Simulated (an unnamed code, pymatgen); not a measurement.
**Powder patterns of HAuS2 with pymatgen**

Wanted: positions, intensities and indices of the lines of HAuS2. The structure is made up (other elements in a known structure type) and was relaxed with DFT (PBE) in that symmetry; it need not be stable.

Library: pymatgen 2026.9.24; kinematic powder X-ray diffraction, neutral independent atoms without anomalous dispersion, Lorentz-polarisation factor of an unpolarised beam without monochromator. For the neutron runs: kinematic powder neutron diffraction, constant wavelength, bound coherent scattering lengths of natural elements, Lorentz factor 1/(sin² θ cos θ), nuclear scattering alone.

## Run 1: Cu Kα1 X-rays, λ = 1.54056 Å

POSCAR:

```
sample
1.0
    3.5366233500     0.0000000000     0.0000000000
    0.0000000000     9.5921308700     0.0000000000
    0.0000000000     0.0000000000     5.4113431900
Au S H
2 4 2
Direct
0.00000000 0.77291000 0.28063000
0.50000000 0.22709000 0.78063000
0.00000000 0.12488000 0.00453000
0.00000000 0.33682000 0.55472000
0.50000000 0.66318000 0.05472000
0.50000000 0.87512000 0.50453000
0.50000000 0.75052000 0.84533000
0.00000000 0.24948000 0.34533000
```

File run.py:

```python
from pymatgen.analysis.diffraction.xrd import XRDCalculator
from pymatgen.core import Structure

s = Structure.from_file("POSCAR")
print(s.composition.formula, "|", len(s), "sites | density %.3f g/cm^3" % s.density)
calc = XRDCalculator(wavelength="CuKa1", debye_waller_factors={"Au": 0.47, "S": 0.76, "H": 1.41})
pat = calc.get_pattern(s, two_theta_range=(1, 40))
rows = sorted(zip(pat.y, pat.x, pat.d_hkls, pat.hkls), key=lambda r: -r[0])[:25]
print("the strongest lines\n     I   2theta       d  hkl")
for i, tt, d, hkls in rows:
    print("%6.1f %8.3f %7.4f  " % (i, tt, d) + " ".join("(" + " ".join(map(str, h["hkl"])) + ")x%d" % h["multiplicity"] for h in hkls))
```

```console
$ python run.py
```

```text
H2 Au2 S4 | 8 sites | density 4.742 g/cm^3
the strongest lines
     I   2theta       d  hkl
 100.0   18.813  4.7131  (0 1 1)x4
  55.1   18.484  4.7961  (0 2 0)x2
  35.8   35.609  2.5192  (1 2 1)x8
  27.6   30.163  2.9604  (1 0 1)x4
  20.4   26.845  3.3183  (1 1 0)x4
  19.7   32.499  2.7528  (0 3 1)x4
  17.3   37.903  2.3718  (1 3 0)x4
  12.9   38.158  2.3565  (0 2 2)x4
   9.6   24.785  3.5892  (0 2 1)x4
   7.3    9.212  9.5921  (0 1 0)x2
   5.7   33.081  2.7057  (0 0 2)x2
   3.3   31.603  2.8288  (1 1 1)x8
   3.0   37.473  2.3980  (0 4 0)x2
   2.5   27.881  3.1974  (0 3 0)x2
   1.9   31.402  2.8464  (1 2 0)x4
   0.4   34.411  2.6041  (0 1 2)x4
```

Run time: 1.3 s on 4 threads of Intel(R) Xeon(R) Platinum 8559C (Emerald Rapids), on a shared host, peak memory 0.18 GiB.

16 lines are printed; the strongest is 011 at 18.81° (d = 4.713 Å).

## Run 2

Contents of run.py:

```python
from pymatgen.analysis.diffraction.xrd import XRDCalculator
from pymatgen.core import Lattice, Structure

s = Structure.from_spacegroup(
    "Pmn2_1", Lattice.orthorhombic(3.53662, 9.59213, 5.41134),
    ["Au", "S", "S", "H"],
    [[0, 0.77291, 0.28063],
     [0, 0.12488, 0.00453],
     [0, 0.33682, 0.55472],
     [0.5, 0.75052, 0.84533]], tol=1e-3)
print(s.composition.formula, "|", len(s), "sites | density %.3f g/cm^3" % s.density)
calc = XRDCalculator(wavelength="AgKa", debye_waller_factors={"Au": 0.75, "S": 1.18, "H": 1.48})
pat = calc.get_pattern(s, two_theta_range=(0, 1.57))
rows = sorted(zip(pat.y, pat.x, pat.d_hkls, pat.hkls), key=lambda r: -r[0])[:25]
print("the strongest lines\n     I   2theta       d  hkl")
for i, tt, d, hkls in rows:
    print("%6.1f %8.3f %7.4f  " % (i, tt, d) + " ".join("(" + " ".join(map(str, h["hkl"])) + ")x%d" % h["multiplicity"] for h in hkls))
```

```console
$ python run.py
```

```text
H2 Au2 S4 | 8 sites | density 4.742 g/cm^3
ValueError: max() iterable argument is empty
```

Run time: 1.1 s on 4 threads of Intel(R) Xeon(R) Platinum 8559C (Emerald Rapids), on a shared host, peak memory 0.18 GiB.

What went wrong?

The fault: two-theta range typed in radians. The range is in degrees of 2θ, so 0 to 1.57 holds next to nothing. This output isn't the pattern of the compound under the conditions meant.

## Run 3: neutrons of λ = 1.594 Å

Contents of run.py:

```python
from pymatgen.analysis.diffraction.neutron import NDCalculator
from pymatgen.core import Structure

s = Structure.from_file("POSCAR")
print(s.composition.formula, "|", len(s), "sites | density %.3f g/cm^3" % s.density)
calc = NDCalculator(wavelength=1.594, debye_waller_factors={"Au": 1.23, "S": 2.15, "H": 2.29})
pat = calc.get_pattern(s, two_theta_range=(2, 40))
from math import pi
print("  2theta        Q        d        I  hkl")
for tt, d, i, hkls in zip(pat.x, pat.d_hkls, pat.y, pat.hkls):
    if i >= 0.5:
        print(f"{tt:8.3f} {2 * pi / d:8.4f} {d:8.4f} {i:8.2f}  " + " ".join("(" + " ".join(map(str, h["hkl"])) + ")x%d" % h["multiplicity"] for h in hkls))
```

```console
$ python run.py
```

```text
H2 Au2 S4 | 8 sites | density 4.742 g/cm^3
  2theta        Q        d        I  hkl
   9.532   0.6550   9.5921     4.02  (0 1 0)x2
  19.131   1.3101   4.7961     9.18  (0 2 0)x2
  19.471   1.3331   4.7131   100.00  (0 1 1)x4
  25.659   1.7506   3.5892    13.65  (0 2 1)x4
  27.795   1.8935   3.3183    16.82  (1 1 0)x4
  28.868   1.9651   3.1974     0.91  (0 3 0)x2
  31.235   2.1224   2.9604     3.91  (1 0 1)x4
  32.521   2.2074   2.8464     0.92  (1 2 0)x4
  32.729   2.2212   2.8288     6.31  (1 1 1)x8
  33.659   2.2825   2.7528    23.94  (0 3 1)x4
  34.263   2.3222   2.7057     0.77  (0 0 2)x2
  36.888   2.4942   2.5192     5.97  (1 2 1)x8
  39.271   2.6491   2.3718    28.48  (1 3 0)x4
  39.535   2.6663   2.3565     3.93  (0 2 2)x4
```

Run time: 1.3 s on 4 threads of Intel(R) Xeon(R) Platinum 8559C (Emerald Rapids), with other jobs on the host, peak memory 0.18 GiB.

14 lines are printed; the strongest is 011 at 19.47° (d = 4.713 Å).

## Run 4: Co Kα (mean) X-rays, λ = 1.79026 Å

Contents of sample.cif:

```cif
data_sample
_cell_length_a 3.53662
_cell_length_b 9.59213
_cell_length_c 5.41134
_cell_angle_alpha 90.0000
_cell_angle_beta 90.0000
_cell_angle_gamma 90.0000
_space_group_name_H-M_alt 'Pmn2_1'
_space_group_IT_number 31
loop_
_space_group_symop_operation_xyz
  'x,y,z'
  '-x+1/2,-y,z+1/2'
  '-x,y,z'
  'x+1/2,-y,z+1/2'
loop_
_atom_site_label
_atom_site_type_symbol
_atom_site_fract_x
_atom_site_fract_y
_atom_site_fract_z
_atom_site_occupancy
  Au1 Au 0.000000 0.77291 0.28063 1
  S1 S 0.000000 0.12488 0.00453 1
  S2 S 0.000000 0.33682 0.55472 1
  H1 H 0.500000 0.75052 0.84533 1
```

File run.py:

```python
from pymatgen.analysis.diffraction.xrd import XRDCalculator
from pymatgen.core import Structure

s = Structure.from_file("sample.cif")
print(s.composition.formula, "|", len(s), "sites | density %.3f g/cm^3" % s.density)
calc = XRDCalculator(wavelength="CoKa", debye_waller_factors={"Au": 0.54, "S": 0.84, "H": 0.99})
pat = calc.get_pattern(s, two_theta_range=(0, 50))
print("2theta      d       I   hkl x multiplicity")
for tt, d, i, hkls in zip(pat.x, pat.d_hkls, pat.y, pat.hkls):
    if i >= 1:
        print("%7.3f %7.4f %7.2f  " % (tt, d, i) + " ".join("(" + " ".join(map(str, h["hkl"])) + ")x%d" % h["multiplicity"] for h in hkls))
```

```console
$ python run.py
```

```text
H2 Au2 S4 | 8 sites | density 4.742 g/cm^3
2theta      d       I   hkl x multiplicity
 10.709  9.5921    7.35  (0 1 0)x2
 21.513  4.7961   55.10  (0 2 0)x2
 21.897  4.7131  100.00  (0 1 1)x4
 28.883  3.5892    9.50  (0 2 1)x4
 31.300  3.3183   20.13  (1 1 0)x4
 32.515  3.1974    2.47  (0 3 0)x2
 35.199  2.9604   27.03  (1 0 1)x4
 36.658  2.8464    1.87  (1 2 0)x4
 36.895  2.8288    3.17  (1 1 1)x8
 37.952  2.7528   19.12  (0 3 1)x4
 38.639  2.7057    5.49  (0 0 2)x2
 41.627  2.5192   34.59  (1 2 1)x8
 43.836  2.3980    2.86  (0 4 0)x2
 44.347  2.3718   16.64  (1 3 0)x4
 44.649  2.3565   12.36  (0 2 2)x4
 48.195  2.1924    3.63  (0 4 1)x4
 48.670  2.1723    6.04  (1 3 1)x8
```

It took 1.1 s on 4 threads of Intel(R) Xeon(R) Platinum 8559C (Emerald Rapids) (shared host), peak memory 0.18 GiB.

17 lines are printed; the strongest is 011 at 21.90° (d = 4.713 Å).

**Reading.** The cell of run 1 is orthorhombic, Pmn2_1. In the true structure no condition holds for general hkl: the lattice is primitive. Further conditions: h0l: h+l=2n (conditions on zones mark glide planes, those on rows screw axes). Absences alone leave P2_1nm, Pmn2_1 and Pmnm; intensities must choose among them.

[Logs are printed without paths, hosts, clocks, repeated set-up lines and the standing remarks that a program may print on its own settings, such as how far it seeks lower states.]

[A formula made up here can match a known compound.]
